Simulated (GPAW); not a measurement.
# 1 ML Fe on Pt(001), 3 substrate layers: which magnetic order is lowest, part 2 of 2

A self-consistent run ends on one state, which hangs on the start. Several orders of 1 ML Fe on Pt(001), 3 substrate layers are started in GPAW and their energies compared.

GPAW 26.7.0; PBE; plane waves with GPAW's PAW setups, scalar-relativistic.

So far, largest spin moment in the augmentation sphere (μB): step 2 (start 1: ferro +) 3.00; step 3 (order 2, typed as antiferro q=(1/2,1/2,0) +-) 2.96.

## (4) Start 3: antiferro q=(0,1/2,0) +-

Reversing part of the moments tests the sign of the couplings between them.

This order needs a doubled cell of 8 atoms. Its mesh is chosen so that both cells sample the same points.

The input, order3.py:

```python
import json
import numpy as np
from ase import Atoms
from ase.parallel import paropen, parprint
from gpaw import GPAW

atoms = Atoms(['Pt', 'Pt', 'Pt', 'Pt', 'Pt', 'Pt', 'Fe', 'Fe'],
    cell=[[2.773131, 0.0, 0.0],
         [0.0, 5.546262, 0.0],
         [0.0, 0.0, 19.699209]],
    scaled_positions=[[0.0, 0.0, 0.355344],
         [0.0, 0.5, 0.355344],
         [0.5, 0.25, 0.454886],
         [0.5, 0.75, 0.454886],
         [0.0, 0.0, 0.554428],
         [0.0, 0.5, 0.554428],
         [0.5, 0.25, 0.644656],
         [0.5, 0.75, 0.644656]],
    pbc=True,
    magmoms=[0.0, 0.0, 0.0, 0.0, 0.0, 0.0, 2.8, -2.8])
atoms.calc = GPAW(mode={'name': 'pw', 'ecut': 500},
    xc='PBE',
    kpts={'size': (12, 6, 1), 'gamma': True},
    occupations={'name': 'fermi-dirac', 'width': 0.05},
    convergence={'density': 1e-05, 'energy': 1e-05},
    maxiter=250,
    symmetry={'tolerance': 1e-4},
    txt='order3.txt')
e = atoms.get_potential_energy(force_consistent=True)
res = {'free_energy': e, 'energy_sigma0': atoms.get_potential_energy(), 'fermi_energy': atoms.calc.get_fermi_level()}
res['moments'] = atoms.get_magnetic_moments().tolist()
res['total'] = atoms.get_magnetic_moment()
parprint('site moments (muB):', np.round(res['moments'], 3))
parprint(f"total moment: {res['total']:.3f} muB")
parprint(f'free energy: {e:.6f} eV')
atoms.calc.write('order3.gpw')
with paropen('results.json', 'w') as f:
    json.dump(res, f)
```

Launch:

```bash
$ OMP_NUM_THREADS=1 mpirun -n 4 gpaw python order3.py > order3.log
```

Numbers of over 12 decimals in the logs are rounded to 6 here.

Log:

```text
site moments (muB): [-0.    -0.     0.075 -0.075 -0.    -0.     2.918 -2.918]
total moment: 0.000 muB
free energy: -52.825625 eV

--- order3.txt ---
Input parameters:
  mode=PW(ecut=500),
  convergence={'density': 1e-05, 'energy': 1e-05},
  kpts=MonkhorstPack(size=(12, 6, 1), gamma=True),
  maxiter=250,
  occupations=Occupations(name='fermi-dirac', width=0.05),
  symmetry=Symmetry(tolerance=0.0001),
  xc=XC(name='PBE')
[...]
|         52 |         0.964 |     1.000 |         0.964 |     1.000 |
[...]
|         62 |         2.434 |     0.000 |         2.434 |     0.000 |
|         63 |         2.674 |     0.000 |         2.674 |     0.000 |
|         64 |         3.149 |     0.000 |         3.149 |     0.000 |
|        ... |               |           |               |           |
|         71 |         8.007 |     0.000 |         8.007 |     0.000 |

No gap
No difference between direct/indirect transitions

[key lines of the parts left out:]
Free energy:     -52.825625
Converged in 34 steps
dipole moment: (-37.868536, -37.868565, 0.227897)  # |e|*Ang
Fermi level: 1.445
```

Wall time 7.8 min (4 MPI ranks of Arm Neoverse V1, shared host); peak memory 1.8 GiB.

Spin moment in the augmentation sphere by atom:

```csv
atom,spin moment in the augmentation sphere (μB)
Pt1,0.00
Pt2,0.00
Pt3,0.08
Pt4,-0.08
Pt5,0.00
Pt6,0.00
Fe7,2.92
Fe8,-2.92
```

This step gave:

```yaml
magnetization: 0 μB
final_state: antiferromagnetic
```

It lies 68.7 meV a seeded atom over the first start, and its largest moment is 2.92 μB against 3.00 μB.

## (5) Start 4: no spin polarisation

This run holds no moments, which gives a state to set the others against.

The input, nospin.py:

```python
import json
import numpy as np
from ase import Atoms
from ase.parallel import paropen, parprint
from gpaw import GPAW

atoms = Atoms(['Pt', 'Pt', 'Pt', 'Fe'],
    cell=[[2.773131, 0.0, 0.0],
         [0.0, 2.773131, 0.0],
         [0.0, 0.0, 19.699209]],
    scaled_positions=[[0.0, 0.0, 0.355344],
         [0.5, 0.5, 0.454886],
         [0.0, 0.0, 0.554428],
         [0.5, 0.5, 0.644656]],
    pbc=True)
atoms.calc = GPAW(mode={'name': 'pw', 'ecut': 500},
    xc='PBE',
    kpts={'size': (12, 12, 1), 'gamma': True},
    occupations={'name': 'fermi-dirac', 'width': 0.05},
    convergence={'density': 1e-05, 'energy': 1e-05},
    maxiter=250,
    symmetry={'tolerance': 1e-4},
    txt='nospin.txt')
e = atoms.get_potential_energy(force_consistent=True)
res = {'free_energy': e, 'energy_sigma0': atoms.get_potential_energy(), 'fermi_energy': atoms.calc.get_fermi_level()}
parprint(f'free energy: {e:.6f} eV')
atoms.calc.write('nospin.gpw')
with paropen('results.json', 'w') as f:
    json.dump(res, f)
```

Launch:

```bash
$ OMP_NUM_THREADS=1 mpirun -n 4 gpaw python nospin.py > nospin.log
```

Log:

```text
free energy: -25.442768 eV

--- nospin.txt ---
Input parameters:
  mode=PW(ecut=500),
  convergence={'density': 1e-05, 'energy': 1e-05},
  kpts=MonkhorstPack(size=(12, 12, 1), gamma=True),
  maxiter=250,
  occupations=Occupations(name='fermi-dirac', width=0.05),
  symmetry=Symmetry(tolerance=0.0001),
  xc=XC(name='PBE')

Diagonalizing LCAO Hamiltonian
Converting LCAO to pw mode
   .------.
  /|      |
 * |      |
[...]
|        ... |               |           |
|         20 |        -0.717 |     2.000 |
|         21 |        -0.717 |     2.000 |
|         22 |        -0.411 |     2.000 |
|         23 |        -0.315 |     2.000 |
[...]
|         33 |         3.189 |     0.000 |
|         34 |         6.091 |     0.000 |
|         35 |         6.592 |     0.000 |
|        ... |               |           |
|         37 |         9.415 |     0.000 |

No gap
No difference between direct/indirect transitions

[key lines of the parts left out:]
Free energy:     -25.442768
Converged in 25 steps
dipole moment: (-18.952984, -18.952984, 0.070241)  # |e|*Ang
Fermi level: 1.180
```

The job ended after 40 s (4 MPI ranks; peak memory 0.85 GiB; 2.7 min of CPU time).

Numbers from this step:

```
final state : non-magnetic (no spin polarisation)
```

It lies 1039 meV a seeded atom over the first start.

## (6) Energies of the orders

These are free energies at a smearing of 0.05 eV, so its entropy term is in the differences. They are divided by the number of seeded atoms, so that cells of unlike size compare. Wavevectors q in the names are fractions of the reciprocal vectors of the first run's cell.

Orders:

```csv
start,final state,typed order kept,energy over the lowest (meV a seeded atom),largest site moment (μB),net moment (μB a primitive cell),mesh matched,CPU time (s)
ferro +,ferromagnetic,yes,0,3.001,3.474,yes,383.3
"antiferro q=(1/2,1/2,0) +-",antiferromagnetic,yes,88.34,2.959,0,yes,3166
"antiferro q=(0,1/2,0) +-",antiferromagnetic,yes,68.74,2.918,0,yes,1860
no spin polarisation,non-magnetic,-,1039,0,0,yes,161.2
```

## (7) Summary of results

| Property | Result |
| --- | --- |
| lowest state found | ferromagnetic (typed ferro +) |
| largest site moment | 3.00 μB |
| next state | antiferromagnetic, 68.7 meV a seeded atom higher |
| energy gained by spin polarisation | 1039 meV a seeded atom |

The lowest state found is ferromagnetic, reached from the start ferro +, with moments up to 3.00 μB. The next state costs 69 meV a seeded atom. This is the lowest of 4 finished starts, no proof of the ground state.

[Logs and program files are shortened in this print: banners, set-up blocks, solver, clock and traceback lines can be left out without a mark of their own.]

[Logs are printed without paths, hosts, clocks, repeated set-up lines and the standing remarks that a program may print on its own settings, such as how far it seeks lower states.]

[Hosts, paths, dates, database ids (printed as entryN), source tags and the programs' standing remarks are cut or masked in the printed files.]

[Where a cell is said to come from a database of computed structures, the database is the Materials Project.]
